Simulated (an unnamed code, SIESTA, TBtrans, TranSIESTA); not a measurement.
# Green-function transport: 2 layers of Ag in Ir(111), on the host's in-plane sites, part 3 of 4

Which level of theory is enough for the transmission of 2 layers of Ag in Ir(111), on the host's in-plane sites? The current runs along the third cell vector; the first and last atoms are layers of the leads.

SIESTA 5.4.2, TranSIESTA 5.4.2, TBtrans 5.4.2 and the unnamed code; PBE, numerical atomic orbitals (DZP), PseudoDojo norm-conserving files converted to PSML; other levels are named step by step (the session's first sound run).

So far, conductance (G₀): step 4 (transmission at zero bias, case PBE, DZP) 0.485. Also open channels of the lead: step 4 1.69.

### Step 6. The junction at zero bias, case periodic cell

This step: PBE, numerical atomic orbitals (DZP), PseudoDojo norm-conserving files converted to PSML; periodic run of the junction (SIESTA 5.4.2).

Changed here: periodic cell. A periodic run needs no contour and no self-energies in its cycle; at zero bias it agrees with the open one where the leads screen well.

DEV.fdf

```
SystemLabel DEV
NumberOfAtoms 15
NumberOfSpecies 2
%block ChemicalSpeciesLabel
  1 77 Ir
  2 47 Ag
%endblock ChemicalSpeciesLabel
LatticeConstant 1.0 Ang
%block LatticeVectors
  2.736503 0.000000 0.000000
  1.368252 2.369881 0.000000
  0.000000 0.000000 34.557001
%endblock LatticeVectors
AtomicCoordinatesFormat Ang
%block AtomicCoordinatesAndAtomicSpecies
  0.000000 0.000000 1.117173 1
  1.368252 0.789960 3.351518 1
  2.736503 1.579921 5.585864 1
  0.000000 0.000000 7.820209 1
  1.368252 0.789960 10.054555 1
  2.736503 1.579921 12.288900 1
  0.000000 0.000000 14.783701 2
  1.368252 0.789960 17.538955 2
  2.736503 1.579921 20.033755 1
  0.000000 0.000000 22.268101 1
  1.368252 0.789960 24.502446 1
  2.736503 1.579921 26.736792 1
  0.000000 0.000000 28.971137 1
  1.368252 0.789960 31.205483 1
  2.736503 1.579921 33.439828 1
%endblock AtomicCoordinatesAndAtomicSpecies
XC.Functional GGA
XC.Authors PBE
PAO.BasisSize DZP
PAO.EnergyShift 0.01 Ry
PAO.SplitNorm 0.15
Mesh.Cutoff 300 Ry
ElectronicTemperature 300 K
Spin non-polarized
MaxSCFIterations 200
SCF.MustConverge true
SCF.DM.Tolerance 0.0001
SCF.H.Tolerance 0.001 eV
SCF.Mixer.Method Pulay
SCF.Mixer.Weight 0.05
SCF.Mixer.History 10
WriteMullikenPop 1
%block kgrid.MonkhorstPack
  10 0 0 0.0
  0 10 0 0.0
  0 0 2 0.0
%endblock kgrid.MonkhorstPack
%block TS.Elecs
  Left
  Right
%endblock TS.Elecs
%block TS.Elec.Left
  HS ELEC.TSHS
  DM-init bulk
  chemical-potential Left
  semi-inf-direction -A3
  electrode-position 1
  bulk true
  Eta 0.0001 eV
  Out-of-core true
  tbt.Out-of-core false
%endblock TS.Elec.Left
%block TS.Elec.Right
  HS ELEC.TSHS
  DM-init bulk
  chemical-potential Right
  semi-inf-direction +A3
  electrode-position end -1
  bulk true
  Eta 0.0001 eV
  Out-of-core true
  tbt.Out-of-core false
%endblock TS.Elec.Right
%block TS.ChemPots
  Left
  Right
%endblock TS.ChemPots
%block TS.ChemPot.Left
  mu V/2
  contour.eq
    begin
      C-Left
      T-Left
    end
%endblock TS.ChemPot.Left
%block TS.Contour.C-Left
  part circle
  from -120.0 eV + V/2 to -10 kT + V/2
  points 40
  method g-legendre
%endblock TS.Contour.C-Left
%block TS.Contour.T-Left
  part tail
  from prev to inf
  points 10
  method g-fermi
%endblock TS.Contour.T-Left
%block TS.ChemPot.Right
  mu -V/2
  contour.eq
    begin
      C-Right
      T-Right
    end
%endblock TS.ChemPot.Right
%block TS.Contour.C-Right
  part circle
  from -120.0 eV - V/2 to -10 kT - V/2
  points 40
  method g-legendre
%endblock TS.Contour.C-Right
%block TS.Contour.T-Right
  part tail
  from prev to inf
  points 10
  method g-fermi
%endblock TS.Contour.T-Right
TS.Elecs.Neglect.Principal true
TS.Contours.Eq.Pole 2.5 eV
%block TS.Contours.nEq
  neq
%endblock TS.Contours.nEq
%block TS.Contour.nEq.neq
  part line
  from -|V|/2 - 5 kT to |V|/2 + 5 kT
  delta 0.02 eV
  method mid-rule
%endblock TS.Contour.nEq.neq
Diag.ParallelOverK true
SaveElectrostaticPotential true
DM.UseSaveDM true
SolutionMethod diagon
TS.HS.Save true
```

The run is started by

```
$ OMP_NUM_THREADS=1 mpirun -n 4 siesta DEV.fdf > periodic.scf0.out
```

Output:

```text
[...]
initatomlists: Number of atoms, orbitals, and projectors:     15   285   452
siesta: k-grid: Number of k-points = 116
Attempting to read DM from file... Failed...
InitMesh: MESH = 30 x 30 x 384 = 345600
[...]
iscf     Eharris(eV)        E_KS(eV)     FreeEng(eV)     dDmax    Ef(eV) dHmax(eV)
[...]
scf:   32   -49155.181995   -49155.181994   -49155.205447  0.000033 -1.513708  0.002326
   scf:   33   -49155.181997   -49155.181996   -49155.205447  0.000035 -1.513770  0.001280
   scf:   34   -49155.181998   -49155.181997   -49155.205448  0.000030 -1.513841  0.001120
   scf:   35   -49155.181999   -49155.181998   -49155.205448  0.000077 -1.514031  0.000605
[...]
SCF Convergence by DM+H criterion
max |DM_out - DM_in|         :     0.0000768217
max |H_out - H_in|      (eV) :     0.0006050338
SCF cycle converged after 35 iterations
siesta:         Total =  -49155.181998
siesta:         Fermi =      -1.514031
Job completed
```

Counted from each run's Fermi level, the end layer's on-site energies lie 0.0072 eV from those of the bulk electrode, a small step on average.

### Step 7. Transmission at zero bias, case periodic cell

This step: PBE, numerical atomic orbitals (DZP), PseudoDojo norm-conserving files converted to PSML; Hamiltonian of the periodic cell between leads' self-energies (TBtrans 5.4.2).

TBT.fdf

```
TS.Voltage 0 eV
TBT.HS DEV.TSHS
%block TBT.k
  18 0 0 0.0
  0 18 0 0.0
  0 0 1 0.0
%endblock TBT.k
%block TBT.Contour.line
  from -1.02 eV to 1.02 eV
  delta 0.04 eV
  method mid-rule
%endblock TBT.Contour.line
TBT.T.Bulk true
TBT.DOS.Gf true
TBT.T.Eig 0
TBT.Elecs.Eta 0.0001 eV
%include DEV.fdf
```

The run is started by

```
$ OMP_NUM_THREADS=1 mpirun -n 4 tbtrans TBT.fdf > periodic.tbt0.out
```

Output:

```text
[set-up: chosen lines alone; mixer, timer, moment and ruler lines and repeats of a warning are left out throughout]
                           *  WELCOME TO TBtrans  *
reinit: Reading from file TBT.fdf
reinit: System Label: DEV
tbt: Number of transport k-points = 164
tbt: Electronic temperature (reference)             =  300.0000 K
tbt: No applied bias
tbt:           >> Electrodes <<
tbt: >> Left
tbt:   Chemical shift                               =    0.000000 eV
tbt:   Electronic temperature                       =  300.000000 K
[...]
tbt:   Electronic temperature                       =  300.000000 K
tbt:   Electrode self-energy imaginary Eta          =  0.1000E-03 eV
ts:              >> TBtrans contour <<
 Left principal cell is perfect!
 Right principal cell is perfect!
Region (9): [A]-device
  [ 4 -- 12 ]
  [ 1 -- 3 ]
  [ 4 -- 5 ]
  [ 13 -- 15 ]
  [ 11 -- 12 ]
Region (5): [TRI] device region
tbt: Estimated file size of DEV.TBT.nc: 9.199 MB
[...]
Currents (ensure entire Fermi function window):
Left -> Right, V [V] / I [A]:  0.00000     V /  0.00000     A
Left -> Right, V [V] / P [W]:  0.00000     V /  0.00000     W
```

One spin. Transmission against energy, zero at the Fermi level:

energy (eV), transmission and a bar from the least value:
```
   -1.000      0.399 
   -0.920      0.422 #####
   -0.880      0.436 ########
   -0.800      0.410 ##
   -0.720      0.447 ##########
   -0.640      0.418 ####
   -0.600      0.420 #####
   -0.520      0.447 ##########
   -0.440      0.442 #########
   -0.360      0.421 #####
   -0.320      0.418 ####
   -0.240      0.459 #############
   -0.160      0.422 #####
   -0.120      0.453 ############
   -0.040      0.486 ###################
    0.000      0.505 #######################
    0.040      0.473 ################
    0.120      0.469 ###############
    0.160      0.475 #################
    0.240      0.481 ##################
    0.320      0.479 #################
    0.360      0.480 ##################
    0.440      0.508 ########################
    0.520      0.537 ##############################
    0.600      0.502 ######################
    0.640      0.518 ##########################
    0.720      0.504 #######################
    0.800      0.501 ######################
    0.880      0.495 #####################
    0.920      0.505 #######################
    0.960      0.507 ########################
    1.000      0.459 #############
```

The conductance is 0.485 G0, within 0.5 % of that of the case PBE, DZP. Per area that is a resistance of 0.00173 Ω µm², or 1.22 fΩ m² once the contact resistance of the lead's 1.650 channels (thermal mean) is taken off.

### Step 8. The junction at zero bias, case energy shift 0.02 Ry

This step: PBE, numerical atomic orbitals (DZP), PseudoDojo norm-conserving files converted to PSML; open system by non-equilibrium Green functions (TranSIESTA 5.4.2).

Changed here: energy shift 0.02 Ry. The energy shift sets how far the orbitals reach: a smaller one gives longer tails, which matter for tunnelling. The electrode was run again at this level first.

Edit DEV.fdf of step 6 so:

```diff
@@ -34,3 +34,3 @@
 PAO.BasisSize DZP
-PAO.EnergyShift 0.01 Ry
+PAO.EnergyShift 0.02 Ry
 PAO.SplitNorm 0.15
@@ -41,4 +41,6 @@
 SCF.MustConverge true
-SCF.DM.Tolerance 0.0001
-SCF.H.Tolerance 0.001 eV
+SCF.DM.Tolerance 0.002
+SCF.H.Tolerance 0.03 eV
+TS.SCF.DM.Tolerance 0.0001
+TS.SCF.H.Tolerance 2.205e-04 Ry
 SCF.Mixer.Method Pulay
@@ -136,3 +138,5 @@
 DM.UseSaveDM true
-SolutionMethod diagon
-TS.HS.Save true
+SolutionMethod transiesta
+TS.Voltage 0 eV
+TS.SCF.dQ.Converge false
+TS.Contours.nEq.Eta 0.005 eV
```

The run is started by

```
$ OMP_NUM_THREADS=1 mpirun -n 4 siesta DEV.fdf > short.scf0.out
```

Output:

```text
[...]
initatomlists: Number of atoms, orbitals, and projectors:     15   285   452
siesta: k-grid: Number of k-points = 116
ts: Voltage                                         =    0.0000 Volts
Attempting to read DM, EDM from TSDE file... Failed...
Attempting to read DM from file... Failed...
InitMesh: MESH = 30 x 30 x 384 = 345600
[...]
iscf     Eharris(eV)        E_KS(eV)     FreeEng(eV)     dDmax    Ef(eV) dHmax(eV)
[...]
ts-scf:   12   -55329.785735   -55329.781226   -55329.781226  0.000317 -1.666772  0.022256
[...]
ts-scf:   14   -55329.785864   -55329.784116   -55329.784116  0.000105 -1.666772  0.007139
ts-q:   156.359    50.357     0.642    50.357     0.643  0.121E-02
ts-scf:   15   -55329.784026   -55329.784057   -55329.784057  0.000085 -1.666772  0.001545
[...]
SCF Convergence by DM+H criterion
max |DM_out - DM_in|         :     0.0000848915
max |H_out - H_in|      (eV) :     0.0015450224
     Q(TS) - Q(dev)          :     0.0012084973
SCF cycle converged after 15 iterations
Total charge                  [Q]  :    259.00121
Excess charge                [dQ]  :  1.20850E-03
siesta:         Total =  -49140.825100
siesta:         Fermi =      -1.666772
Job completed
```

Hardware: 4 MPI ranks.

The open region is not held to a fixed charge; it ends 0.0012 electron over neutrality, which is small.

### Step 9. T(E) at 0 V, case energy shift 0.02 Ry

This step: PBE, numerical atomic orbitals (DZP), PseudoDojo norm-conserving files converted to PSML; open system by non-equilibrium Green functions (TBtrans 5.4.2).

Edit TBT.fdf of step 7 so:

```diff
@@ -1,3 +1,2 @@
 TS.Voltage 0 eV
-TBT.HS DEV.TSHS
 %block TBT.k
```

The run is started by

```
$ OMP_NUM_THREADS=1 mpirun -n 4 tbtrans TBT.fdf > short.tbt0.out
```

Output:

```text
[set-up: chosen lines alone; mixer, timer, moment and ruler lines and repeats of a warning are left out throughout]
                           *  WELCOME TO TBtrans  *
reinit: Reading from file TBT.fdf
reinit: System Label: DEV
tbt: Number of transport k-points = 164
tbt: Electronic temperature (reference)             =  300.0000 K
tbt: No applied bias
tbt:           >> Electrodes <<
tbt: >> Left
tbt:   Chemical shift                               =    0.000000 eV
tbt:   Electronic temperature                       =  300.000000 K
[...]
tbt:   Electronic temperature                       =  300.000000 K
tbt:   Electrode self-energy imaginary Eta          =  0.1000E-03 eV
ts:              >> TBtrans contour <<
 Left principal cell is perfect!
 Right principal cell is perfect!
Region (9): [A]-device
  [ 4 -- 12 ]
  [ 1 -- 3 ]
  [ 4 -- 5 ]
  [ 13 -- 15 ]
  [ 11 -- 12 ]
Region (5): [TRI] device region
tbt: Estimated file size of DEV.TBT.nc: 9.199 MB
[...]
Currents (ensure entire Fermi function window):
Left -> Right, V [V] / I [A]:  0.00000     V /  0.00000     A
Left -> Right, V [V] / P [W]:  0.00000     V /  0.00000     W
```

One spin. Table of transmission by energy, zero at the Fermi level:

energy (eV), transmission and a bar from the least value:
```
   -1.000      0.392 
   -0.920      0.419 ######
   -0.880      0.426 #######
   -0.800      0.419 ######
   -0.720      0.433 #########
   -0.640      0.412 ####
   -0.600      0.409 ####
   -0.520      0.445 ###########
   -0.440      0.446 ############
   -0.360      0.410 ####
   -0.320      0.408 ####
   -0.240      0.495 ######################
   -0.160      0.412 ####
   -0.120      0.460 ###############
   -0.040      0.465 ################
    0.000      0.497 ######################
    0.040      0.468 ################
    0.120      0.463 ###############
    0.160      0.474 ##################
    0.240      0.467 ################
    0.320      0.480 ###################
    0.360      0.478 ##################
    0.440      0.514 ##########################
    0.520      0.532 ##############################
    0.600      0.507 ########################
    0.640      0.503 ########################
    0.720      0.500 #######################
    0.800      0.496 ######################
    0.880      0.488 #####################
    0.920      0.498 #######################
    0.960      0.527 #############################
    1.000      0.472 #################
```

The conductance is 0.474 G0, 2.1 % under that of the case PBE, DZP. Per area that is a resistance of 0.00176 Ω µm², or 1.25 fΩ m² once the contact resistance of the lead's 1.642 channels (thermal mean) is taken off.

### Step 10. The junction at zero bias, case functional LDA

This step: LDA, numerical atomic orbitals (DZP), PseudoDojo norm-conserving files converted to PSML; open system by non-equilibrium Green functions (TranSIESTA 5.4.2).

Changed here: functional LDA. The functional moves the levels of the channel against the Fermi level. The electrode was run again at this level first.

Edit DEV.fdf of step 8 so:

```diff
@@ -31,6 +31,6 @@
 %endblock AtomicCoordinatesAndAtomicSpecies
-XC.Functional GGA
-XC.Authors PBE
+XC.Functional LDA
+XC.Authors PW92
 PAO.BasisSize DZP
-PAO.EnergyShift 0.02 Ry
+PAO.EnergyShift 0.01 Ry
 PAO.SplitNorm 0.15
```

The run is started by

```
$ OMP_NUM_THREADS=1 mpirun -n 4 siesta DEV.fdf > lda.scf0.out
```

Output:

```text
[...]
initatomlists: Number of atoms, orbitals, and projectors:     15   285   452
siesta: k-grid: Number of k-points = 116
ts: Voltage                                         =    0.0000 Volts
Attempting to read DM, EDM from TSDE file... Failed...
Attempting to read DM from file... Failed...
InitMesh: MESH = 30 x 30 x 384 = 345600
[...]
iscf     Eharris(eV)        E_KS(eV)     FreeEng(eV)     dDmax    Ef(eV) dHmax(eV)
[...]
ts-scf:   13   -55267.651169   -55267.651116   -55267.651116  0.000187 -2.559110  0.012842
[...]
ts-scf:   15   -55267.650395   -55267.651993   -55267.651993  0.000104 -2.559110  0.001148
ts-q:   156.427    50.425     0.574    50.425     0.575  0.139E-02
ts-scf:   16   -55267.649715   -55267.650856   -55267.650856  0.000039 -2.559110  0.000813
[...]
SCF Convergence by DM+H criterion
max |DM_out - DM_in|         :     0.0000388606
max |H_out - H_in|      (eV) :     0.0008126360
     Q(TS) - Q(dev)          :     0.0013883403
SCF cycle converged after 16 iterations
Total charge                  [Q]  :    259.00139
Excess charge                [dQ]  :  1.38834E-03
siesta:         Total =  -49083.043115
siesta:         Fermi =      -2.559110
Job completed
```

Hardware: 4 MPI ranks.

The open region is not held to a fixed charge; it ends 0.0014 electron over neutrality, which is small.

### Step 11. Transmission at zero bias, case functional LDA

This step: LDA, numerical atomic orbitals (DZP), PseudoDojo norm-conserving files converted to PSML; open system by non-equilibrium Green functions (TBtrans 5.4.2).

TBT.fdf is that of step 9.

The run is started by

```
$ OMP_NUM_THREADS=1 mpirun -n 4 tbtrans TBT.fdf > lda.tbt0.out
```

Output:

```text
[set-up: chosen lines alone; mixer, timer, moment and ruler lines and repeats of a warning are left out throughout]
                           *  WELCOME TO TBtrans  *
reinit: Reading from file TBT.fdf
reinit: System Label: DEV
tbt: Number of transport k-points = 164
tbt: Electronic temperature (reference)             =  300.0000 K
tbt: No applied bias
tbt:           >> Electrodes <<
tbt: >> Left
tbt:   Chemical shift                               =    0.000000 eV
tbt:   Electronic temperature                       =  300.000000 K
[...]
tbt:   Electronic temperature                       =  300.000000 K
tbt:   Electrode self-energy imaginary Eta          =  0.1000E-03 eV
ts:              >> TBtrans contour <<
 Left principal cell is perfect!
 Right principal cell is perfect!
Region (9): [A]-device
  [ 4 -- 12 ]
  [ 1 -- 3 ]
  [ 4 -- 5 ]
  [ 13 -- 15 ]
  [ 11 -- 12 ]
Region (5): [TRI] device region
tbt: Estimated file size of DEV.TBT.nc: 9.199 MB
[...]
Currents (ensure entire Fermi function window):
Left -> Right, V [V] / I [A]:  0.00000     V /  0.00000     A
Left -> Right, V [V] / P [W]:  0.00000     V /  0.00000     W
```

One spin. The transmission by energy, zero at the Fermi level:

| energy (eV) | transmission |
| --- | --- |
| -1.000 | 0.402 |
| -0.920 | 0.426 |
| -0.800 | 0.415 |
| -0.720 | 0.450 |
| -0.600 | 0.419 |
| -0.520 | 0.445 |
| -0.480 | 0.450 |
| -0.440 | 0.434 |
| -0.320 | 0.420 |
| -0.240 | 0.459 |
| -0.160 | 0.423 |
| -0.040 | 0.486 |
| 0.000 | 0.511 |
| 0.040 | 0.473 |
| 0.160 | 0.480 |
| 0.240 | 0.479 |
| 0.320 | 0.489 |
| 0.440 | 0.521 |
| 0.520 | 0.546 |
| 0.600 | 0.517 |
| 0.720 | 0.515 |
| 0.800 | 0.509 |
| 0.920 | 0.516 |
| 1.000 | 0.473 |

The conductance is 0.487 G0, within 0.5 % of that of the case PBE, DZP. Per area that is a resistance of 0.00172 Ω µm², or 1.21 fΩ m² once the contact resistance of the lead's 1.655 channels (thermal mean) is taken off.

### Step 12. Self-consistent junction, 0 V, case two zetas on s and p semicore shells

This step: PBE, numerical atomic orbitals (DZP), PseudoDojo norm-conserving files converted to PSML; open system by non-equilibrium Green functions (TranSIESTA 5.4.2).

Changed here: two zetas on s and p semicore shells. A second zeta on the semicore shells lowers the energy and can shift d bands. The electrode was run again at this level first.

Edit DEV.fdf of step 10 so:

```diff
@@ -31,4 +31,4 @@
 %endblock AtomicCoordinatesAndAtomicSpecies
-XC.Functional LDA
-XC.Authors PW92
+XC.Functional GGA
+XC.Authors PBE
 PAO.BasisSize DZP
@@ -49,2 +49,22 @@
 WriteMullikenPop 1
+%block PAO.Basis
+Ir 4
+  n=5 0 2
+    0.0 0.0
+  n=6 0 2 P 1
+    0.0 0.0
+  n=5 1 2
+    0.0 0.0
+  n=5 2 2
+    0.0 0.0
+Ag 4
+  n=4 0 2
+    0.0 0.0
+  n=5 0 2 P 1
+    0.0 0.0
+  n=4 1 2
+    0.0 0.0
+  n=4 2 2
+    0.0 0.0
+%endblock PAO.Basis
 %block kgrid.MonkhorstPack
```

The run is started by

```
$ OMP_NUM_THREADS=1 mpirun -n 4 siesta DEV.fdf > semicore.scf0.out
```

Output:

```text
[...]
initatomlists: Number of atoms, orbitals, and projectors:     15   345   452
siesta: k-grid: Number of k-points = 116
ts: Voltage                                         =    0.0000 Volts
Attempting to read DM, EDM from TSDE file... Failed...
Attempting to read DM from file... Failed...
InitMesh: MESH = 30 x 30 x 384 = 345600
[...]
iscf     Eharris(eV)        E_KS(eV)     FreeEng(eV)     dDmax    Ef(eV) dHmax(eV)
[...]
ts-scf:   14   -55365.674637   -55365.684637   -55365.684637  0.000187 -2.476570  0.010635
[...]
ts-scf:   16   -55365.650839   -55365.662429   -55365.662429  0.000089 -2.476570  0.004187
ts-q:   156.567    50.565     0.434    50.565     0.435  0.162E-02
ts-scf:   17   -55365.665064   -55365.663725   -55365.663725  0.000054 -2.476570  0.001134
[...]
SCF Convergence by DM+H criterion
max |DM_out - DM_in|         :     0.0000542887
max |H_out - H_in|      (eV) :     0.0011340764
     Q(TS) - Q(dev)          :     0.0016175632
SCF cycle converged after 17 iterations
Total charge                  [Q]  :    259.00162
Excess charge                [dQ]  :  1.61756E-03
siesta:         Total =  -49157.775070
siesta:         Fermi =      -2.476570
Job completed
```

Hardware: 4 MPI ranks.

The open region is not held to a fixed charge; it ends 0.0016 electron over neutrality, which is small.

(Continued in part 4 of 4.)

[Logs are printed without paths, hosts, clocks, repeated set-up lines and the standing remarks that a program may print on its own settings, such as how far it seeks lower states.]

[Hosts, paths, dates, database ids (printed as entryN), source tags and the programs' standing remarks are cut or masked in the printed files.]

[The hand estimate by Mott's formula is printed only where it lies within 25 % of the full integral.]
